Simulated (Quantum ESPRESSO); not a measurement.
## Band extrema and thermoelectric coefficients of Cd2TeS (invented, CuAu-ordered zincblende type)

How do electrons and holes move in Cd2TeS (invented, CuAu-ordered zincblende type)? Find the band edges, their curvature and the transport coefficients against doping.

Program: Quantum ESPRESSO 7.5. Level of theory: DFT PBEsol, scalar-relativistic, plane waves, PseudoDojo norm-conserving pseudopotentials. Results are calculated unless marked as measured.

Report form: the programs' logs are mostly left out.

## Step 1: The starting structure

It takes space group P-4m2 (No. 115, tetragonal). Conventional cell: a = 4.385 Å, b = 4.385 Å, c = 6.201 Å, α = 90.00°, β = 90.00°, γ = 90.00°. S has 4 Cd at 2.69 Å nearest. Te has 4 Cd at 2.69 Å nearest. Nearest to Cd lie 2 S at 2.69 Å and 2 Te at 2.69 Å. Farther neighbours and most contacts between anions are not listed.

## Step 2: A first look on a coarse mesh

A cheap first run: it tells metal from semiconductor and sets the mesh and the occupations of what follows.

probe.in

```
&CONTROL
  calculation = 'scf'
  prefix      = 'x'
  outdir      = './tmp'
  pseudo_dir  = './pseudo'
  tprnfor     = .true.
  tstress     = .true.
  verbosity   = 'high'
/
&SYSTEM
  ibrav       = 0
  nat         = 4
  ntyp        = 3
  ecutwfc     = 102.0
  occupations = 'smearing'
  smearing    = 'gaussian'
  degauss     = 0.01
/
&ELECTRONS
  conv_thr         = 1.0d-07
  mixing_beta      = 0.7
  electron_maxstep = 100
/
ATOMIC_SPECIES
 S      32.0600  S.upf
 Te    127.6000  Te.upf
 Cd    112.4140  Cd.upf
CELL_PARAMETERS angstrom
     4.384590000    0.000000000    0.000000000
     0.000000000    4.384590000    0.000000000
     0.000000000    0.000000000    6.200740000
ATOMIC_POSITIONS crystal
 S      0.000000000   0.000000000   0.000000000
 Te     0.500000000   0.500000000   0.500000000
 Cd     0.000000000   0.500000000   0.250000000
 Cd     0.500000000   0.000000000   0.750000000
K_POINTS automatic
 4 4 4 0 0 0
```

Launch:

```bash
$ OMP_NUM_THREADS=1 mpirun -n 4 pw.x -nk 4 -in probe.in > probe.out
```

Wall time 32 s (4 MPI ranks of Arm Neoverse V2, shared host); peak memory 0.2 GiB; 2.1 min of CPU time.

A gap read on the k-mesh alone can miss the band edges.

Numbers from this step:

```
free energy                  : -12685.1003 eV
energy per atom              : -3171.2751 eV
volume per atom              : 29.80 Å³
pressure                     : 0.1193 GPa
gap on the ground-state mesh : 0.7718 eV
```

Force by atom:

```
atom  x (eV/Å)  y (eV/Å)  z (eV/Å)  size
  S1      0.00      0.00      0.00  0.00
 Te2      0.00      0.00      0.00  0.00
 Cd3      0.00      0.00     -1.38  1.38
 Cd4      0.00      0.00      1.38  1.38
```

The cell starts near rest (0.1 GPa), and the mesh shows a gap of 0.77 eV.

## Step 3: Relaxation

Band edges move by tens of meV for each per cent of volume, so cell and ions are relaxed before anything is read from the bands.

relax.in

```
&CONTROL
  calculation   = 'vc-relax'
  prefix        = 'x'
  outdir        = './tmp'
  pseudo_dir    = './pseudo'
  tprnfor       = .true.
  tstress       = .true.
  forc_conv_thr = 2.0d-05
  etot_conv_thr = 1.0d-07
  nstep         = 40
/
&SYSTEM
  ibrav       = 0
  nat         = 4
  ntyp        = 3
  ecutwfc     = 102.0
  occupations = 'fixed'
  nbnd        = 33
/
&ELECTRONS
  conv_thr         = 1.0d-11
  mixing_beta      = 0.7
  electron_maxstep = 100
/
&IONS
/
&CELL
  press_conv_thr = 0.1
/
ATOMIC_SPECIES
 S      32.0600  S.upf
 Te    127.6000  Te.upf
 Cd    112.4140  Cd.upf
CELL_PARAMETERS angstrom
     4.384590000    0.000000000    0.000000000
     0.000000000    4.384590000    0.000000000
     0.000000000    0.000000000    6.200740000
ATOMIC_POSITIONS crystal
 S      0.000000000   0.000000000   0.000000000
 Te     0.500000000   0.500000000   0.500000000
 Cd     0.000000000   0.500000000   0.250000000
 Cd     0.500000000   0.000000000   0.750000000
K_POINTS automatic
 6 6 4 0 0 0
```

Launch:

```bash
$ OMP_NUM_THREADS=1 mpirun -n 4 pw.x -nk 4 -in relax.in > relax.out
```

The job ended after 14 min (4 MPI ranks; peak memory 0.22 GiB).

Relaxation path:

```
step  energy less that of the first step (eV)  largest force (eV/Å)  volume (Å³)
   1                                   0.0000                1.3719       119.21
   2                                  -0.0714                1.1539       119.24
   3                                  -0.1561                0.8370       119.05
   4                                  -0.2345                0.3725       118.42
   5                                  -0.2560                0.0117       117.56
   6                                  -0.2563                0.0130       117.36
   7                                  -0.2567                0.0070       117.07
   8                                  -0.2568                0.0002       116.78
   9                                  -0.2568                0.0003       116.77
  10                                  -0.2568                0.0003       116.77
  11                                  -0.2568                0.0003       116.77
  12                                  -0.2568                0.0003       116.77
  13                                  -0.2568                0.0002       116.78
  14                                  -0.2568                0.0002       116.78
  15                                  -0.2569                0.0001       116.78
  16                                  -0.2569                0.0000       116.78
  17                                  -0.2563                0.0000       116.78
```

```
conventional cell, symmetrised  before  after  change
                         a (Å)   4.385  4.364  -0.5 %
                         b (Å)   4.385  4.364  -0.5 %
                         c (Å)   6.201  6.131  -1.1 %
              volume (Å³/atom)   29.80  29.20  -2.0 %
```

The atoms that moved most (Å, as changes of fractional coordinates times the final cell):

```
atom     dx     dy      dz  length
 Cd4  0.000  0.000   0.185   0.185
 Cd3  0.000  0.000  -0.185   0.185
```

Numbers from this step:

| Item | Value |
| --- | --- |
| free energy | -12685.3919 eV |
| energy per atom | -3171.3480 eV |
| volume per atom | 29.20 Å³ |
| pressure | -0.01333 GPa |
| gap on the ground-state mesh | 0.4300 eV |

The relaxation ends with a largest force of 1.6e-5 eV/Å.

## Step 4: Ground state

The self-consistent density of the unstrained cell, on which its band runs build.

scf.in

```
&CONTROL
  calculation = 'scf'
  prefix      = 'x'
  outdir      = './tmp'
  pseudo_dir  = './pseudo'
  tprnfor     = .true.
  tstress     = .true.
/
&SYSTEM
  ibrav       = 0
  nat         = 4
  ntyp        = 3
  ecutwfc     = 102.0
  occupations = 'fixed'
  nbnd        = 33
/
&ELECTRONS
  conv_thr         = 1.0d-12
  mixing_beta      = 0.7
  electron_maxstep = 100
/
ATOMIC_SPECIES
 S      32.0600  S.upf
 Te    127.6000  Te.upf
 Cd    112.4140  Cd.upf
CELL_PARAMETERS angstrom
     4.364449337    0.000000000    0.000000000
     0.000000000    4.364449337    0.000000000
     0.000000000    0.000000000    6.130811564
ATOMIC_POSITIONS crystal
 S      0.000000000   0.000000000   0.000000000
 Te     0.500000000   0.500000000   0.500000000
 Cd     0.000000000   0.500000000   0.219785015
 Cd     0.500000000   0.000000000   0.780214985
K_POINTS automatic
 6 6 4 0 0 0
```

Launch:

```bash
$ OMP_NUM_THREADS=1 mpirun -n 4 pw.x -nk 4 -in scf.in > scf.out
```

Run time: 73 s. Hardware: 4 MPI ranks; peak memory 0.21 GiB.

This step gave:

* gap on the ground-state mesh: 0.4301 eV

At this level the gap is 0.43 eV on the k-mesh of the self-consistent run, which can miss the band edges.

## Step 5: Band mesh and path

A mesh of 14×14×10 points at fixed density shows where the extrema lie and feeds the interpolation.

nscf.in, as its differences from scf.in of step 4:

```diff
@@ -1,3 +1,4 @@
 &CONTROL
-  calculation = 'scf'
+  verbosity = 'high'
+  calculation = 'nscf'
   prefix      = 'x'
@@ -5,6 +6,5 @@
   pseudo_dir  = './pseudo'
-  tprnfor     = .true.
-  tstress     = .true.
 /
 &SYSTEM
+  nbnd = 41
   ibrav       = 0
@@ -14,5 +14,6 @@
   occupations = 'fixed'
-  nbnd        = 33
 /
 &ELECTRONS
+  diago_full_acc = .true.
+  diago_thr_init = 1.0d-9
   conv_thr         = 1.0d-12
@@ -35,2 +36,2 @@
 K_POINTS automatic
- 6 6 4 0 0 0
+ 14 14 10 0 0 0
```

Launch:

```bash
$ OMP_NUM_THREADS=1 mpirun -n 4 pw.x -nk 4 -in nscf.in > nscf.out
```

The job ended after 4.3 min (4 MPI ranks; peak memory 0.13 GiB; 17 min of CPU time).

This step gave:

```yaml
gap_on_the_band_mesh: 0.4301 eV
```

## Step 6: Bands along a path

Eigenvalues along a path through the zone show the dispersion between the points of the mesh.

A path through the symmetry points, for the eye.

bands.in, as its differences from nscf.in of step 5:

```diff
@@ -2,3 +2,3 @@
   verbosity = 'high'
-  calculation = 'nscf'
+  calculation = 'bands'
   prefix      = 'x'
@@ -35,3 +35,12 @@
  Cd     0.500000000   0.000000000   0.780214985
-K_POINTS automatic
- 14 14 10 0 0 0
+K_POINTS crystal
+ 75
+   0.000000000  0.000000000  0.000000000 1
+   0.000000000  0.062500000  0.000000000 1
+   0.000000000  0.125000000  0.000000000 1
+   0.000000000  0.187500000  0.000000000 1
+   0.000000000  0.250000000  0.000000000 1
+   0.000000000  0.312500000  0.000000000 1
+   0.000000000  0.375000000  0.000000000 1
+   0.000000000  0.437500000  0.000000000 1
+      [... 67 more points cut here ...]
```

Launch:

```bash
$ OMP_NUM_THREADS=1 mpirun -n 4 pw.x -nk 4 -in bands.in > bands.out
```

The job ended after 88 s (4 MPI ranks; peak memory 0.13 GiB; 5.9 min of CPU time).

The electronic bands at the labelled points (eV, zero at the Fermi or highest occupied level of the dense run; v1 is the highest filled band, c1 the lowest empty one):

```
    point     v4     v3     v2     v1    c1    c2    c3    c4
        Γ  -2.26  -0.23   0.00   0.00  0.43  2.94  3.11  5.31
  halfway  -1.98  -1.97  -0.93  -0.11  1.94  3.39  4.38  5.16
        X  -2.29  -2.23  -1.63  -0.31  2.97  3.72  4.67  5.03
  halfway  -2.34  -2.06  -2.06  -1.38  3.23  3.53  3.97  4.00
        M  -2.40  -2.01  -2.01  -1.67  2.41  2.97  3.17  3.17
  halfway  -2.63  -2.16  -1.24  -1.10  2.77  3.60  4.47  5.03
        Γ  -2.26  -0.23   0.00   0.00  0.43  2.94  3.11  5.31
  halfway  -2.10  -1.40  -0.28  -0.28  1.68  3.17  3.24  4.63
        Z  -1.88  -1.88  -0.60  -0.60  2.85  2.99  3.77  3.85
  halfway  -1.75  -1.45  -0.97  -0.44  2.43  3.09  4.66  5.26
        R  -1.61  -1.03  -0.89  -0.26  1.57  2.60  5.54  5.69
  halfway  -2.63  -1.81  -1.50  -1.38  2.98  3.90  4.90  4.92
        A  -2.62  -2.43  -2.43  -2.30  4.34  4.34  4.47  5.05
  halfway  -2.65  -1.98  -1.10  -0.83  3.15  3.55  5.04  5.31
        Z  -1.88  -1.88  -0.60  -0.60  2.85  2.99  3.77  3.85
jump to X  -2.29  -2.23  -1.63  -0.31  2.97  3.72  4.67  5.03
  halfway  -1.65  -1.62  -1.51  -0.28  2.25  3.15  5.05  5.32
        R  -1.61  -1.03  -0.89  -0.26  1.57  2.60  5.54  5.69
jump to M  -2.40  -2.01  -2.01  -1.67  2.41  2.97  3.17  3.17
  halfway  -2.52  -2.22  -2.22  -2.01  3.35  3.54  3.70  3.70
        A  -2.62  -2.43  -2.43  -2.30  4.34  4.34  4.47  5.05
```

The path shows a direct gap of 0.43 eV (valence top at Γ, conduction bottom at Γ).

## Step 7: Curvature at the band edges

The curvature is taken from levels at small steps around each extremum, in 13 directions and at two step lengths.

Edit bands.in of step 6 so:

```diff
@@ -36,11 +36,11 @@
 K_POINTS crystal
- 75
+ 159
    0.000000000  0.000000000  0.000000000 1
-   0.000000000  0.062500000  0.000000000 1
-   0.000000000  0.125000000  0.000000000 1
-   0.000000000  0.187500000  0.000000000 1
-   0.000000000  0.250000000  0.000000000 1
-   0.000000000  0.312500000  0.000000000 1
-   0.000000000  0.375000000  0.000000000 1
-   0.000000000  0.437500000  0.000000000 1
-      [... 67 more points cut here ...]
+   0.005556989  0.000000000  0.000000000 1
+   0.000000000  0.005556989  0.000000000 1
+   0.000000000  0.000000000  0.007805992 1
+   0.003929385  0.003929385  0.000000000 1
+   0.003929385 -0.003929385  0.000000000 1
+   0.003929385  0.000000000  0.005519670 1
+   0.003929385  0.000000000 -0.005519670 1
+      [... 151 more points cut here ...]
```

Run time: 3 min. Hardware: 4 MPI ranks; peak memory 0.13 GiB.

Numbers from this step:

| Item | Value |
| --- | --- |
| gap | 0.4301 eV |
| least direct gap at the extrema | 0.4301 eV |

Principal masses from central differences at 0.008 and 0.03 1/Å; none where several bands meet, where no mass tensor could be fitted or where the gap at the point is too small for a parabola; 0.04 and 0.08 1/Å away from Γ, extrapolated to zero step, since the plane-wave count jumps with k. Band extrema:

```
      band  point  k1    k2    k3  valleys in the zone  degeneracy  E - E_VBM (eV)  direct gap there (eV)  m1 (m_e)  m2 (m_e)  m3 (m_e)  DOS mass of one valley (m_e)  conductivity mass (m_e)  non-parabolicity (1/eV)
conduction      Γ   0     0     0                    1           1          0.4301                 0.4301    0.0585    0.0585    0.0697                         0.062                   0.0618                        2
   valence      Γ   0     0     0                    1           2               0                 0.4301         -         -         -                             -                        -                        -
   valence      R   0  -0.5  -0.5                    2           1         -0.2581                  1.832     0.161      2.11      7.59                          1.37                     0.44                        -
```

Cartesian directions of the cell. Directional masses, by row:

```
      band  point  branch from the edge  offset from the edge (eV)  m along 100 (m_e)  m along 010 (m_e)  m along 001 (m_e)  m along 110 (m_e)  m along 101 (m_e)  m along 011 (m_e)  m along 111 (m_e)
conduction      Γ                     1                          0             0.0585             0.0585             0.0697             0.0585             0.0636             0.0636             0.0618
   valence      Γ                     1                          0               4.63               4.63              0.757              0.553                1.3                1.3              0.607
   valence      Γ                     2                          0             0.0531             0.0531              0.757              0.058             0.0999             0.0999             0.0842
   valence      R                     1                          0              0.161               2.12               7.53              0.299              0.315               3.31               0.44
```

Band alignment, in eV, zero at the valence-band maximum:

```
              energy (eV)
conduction Γ         0.43
   valence Γ         0.00
   valence Γ         0.00
   valence R        -0.26
```

The refined gap is 0.430 eV, within a few meV of the value on the ground-state mesh. Spin–orbit coupling is left out, and with these heavy atoms it can move the edges and change the masses.

[end of part 1 of 2]

[Launcher and loader lines and one remark on files are left out of these logs.]

[Logs are printed without paths, hosts, clocks, repeated set-up lines and the standing remarks that a program may print on its own settings, such as how far it seeks lower states.]

[Hosts, paths, dates, database ids (printed as entryN), source tags and the programs' standing remarks are cut or masked in the printed files.]
